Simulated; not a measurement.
# Calculated records

**Phonons of Nb3AuC antiperovskite**

Symmetry: Pm-3m, No. 221, cubic system. Conventional cell: a = 4.294 Å, b = 4.294 Å, c = 4.294 Å, α = 90.00°, β = 90.00°, γ = 90.00°. Au has 12 Nb at 3.04 Å nearest. Nearest to Nb lie 2 C at 2.15 Å and 8 Nb at 3.04 Å and 4 Au at 3.04 Å. C has 6 Nb at 2.15 Å nearest. Farther neighbours are not listed.

```yaml
method: DFT PBE, scalar-relativistic, plane waves, PAW
program: unnamed code
settings_of_one_run: cutoff 420 eV, 6×6×6 k-mesh, Methfessel-Paxton occupations, smearing width 0.2 eV, 2×2×2 q-mesh
cost: 5 runs, 3.4 min in all on 4 threads of Arm Neoverse V1, shared host (the runs of this entry)
notes: The structure was built from a prototype and need not be the compound’s stable phase. The program’s warnings: vibrations at or below zero. No spin–orbit coupling, which matters for Au. The structure is a hand-built model. The structure was built by hand as an ordered model, and its stability against other phases was not tested.
phonon_run_of_the_rows_without_a_label_of_their_own: PBE, q 2×2×2, k 6×6×6
softest_mode_on_the_q_mesh: -41.8 cm⁻¹ at q = (0.5, 0.5, 0.5)
highest_frequency_solved_or_plainly_interpolated: 683 cm⁻¹
```

The lattice is dynamically unstable at this level: a mode at q = (0.5, 0.5, 0.5) is imaginary, 41.8i cm⁻¹, so no harmonic coupling constant or resistivity is defined for this structure. These meshes are coarse, and single modes of a metal can move by tens of cm⁻¹ with the k mesh. The mode is weak and these meshes are coarse, so a denser k mesh or another smearing could remove it. Spin–orbit coupling, left out here, matters for Au.

[Logs are printed without paths, hosts, clocks, repeated set-up lines and the standing remarks that a program may print on its own settings, such as how far it seeks lower states.]

[Hosts, paths, dates, database ids (printed as entryN), source tags and the programs' standing remarks are cut or masked in the printed files.]
